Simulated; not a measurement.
Records of electronic-structure calculations.

**Hybrid functionals on random alloy of the tetragonal HfO2 with Si on Hf sites line, x = 0.0312 (96 atoms)**

The cell holds 96 atoms: 31 Hf, 64 O and 1 Si. Its edges and angles: a = 10.132 Å, b = 10.132 Å, c = 10.437 Å, α = 90.0°, β = 90.0°, γ = 90.0°. It derives from HfO2 (tetragonal HfO2 with Si on Hf sites) and SiO2, repeated 2×2×2. tetragonal HfO2 with Si on Hf sites: 96 atoms, 1 of 32 Hf sites given to Si at random, cell and internal coordinates interpolated linearly between the end members (Vegard's rule); not relaxed, displaced by a Gaussian of 0.02 A. Lattice constants are starting values near those of PBE.

```
method                                           : Kohn-Sham DFT, PBE, PAW (set soft_2), plane waves (and 6 further levels or steps)
program                                          : unnamed code
settings of one run                              : cutoff 420 eV, 1×1×1 k-mesh, Gaussian occupations, smearing width 0.05 eV, threads 4, repeats 1×1×1, PAW set soft 2
cost                                             : 9 runs, 41 min in all on 4 threads of Arm Neoverse V2, shared host (the runs of this entry)
notes                                            : One k-point samples the zone, so gaps and level spacings can miss the band edges. The geometry was built by rule, was displaced at random and isn’t relaxed at this level: its force components are 0.52 eV/Å r.m.s. The host structure and its lattice constant were typed by rule, without a check against the phase diagram. Spin–orbit coupling is left out, which matters for the levels of the heavy elements.
free energy per atom                             : -5463.2736 eV/atom
density                                          : 10.21 g/cm³
pressure                                         : 2.238 GPa
r.m.s. force component                           : 0.5161 eV/Å
spacing of highest filled and lowest empty level : 2.432 eV
wall time of the 8 DFT runs                      : 41 min
```

In order of size, the gap is 2.35 eV (LDA), 2.41 eV (PBEsol), 2.43 eV (PBE), 2.93 eV (r2SCAN), 3.84 eV (HSE06), 4.12 eV (B3LYP) and 4.59 eV (PBE0). Among the changes of functional, dispersion, potentials or spin set against this reference, functional LDA moves the forces most, by 67 meV/Å r.m.s. (13 %).

[Logs are printed without paths, hosts, clocks, repeated set-up lines and the standing remarks that a program may print on its own settings, such as how far it seeks lower states.]

[Hosts, paths, dates, database ids (printed as entryN), source tags and the programs' standing remarks are cut or masked in the printed files.]
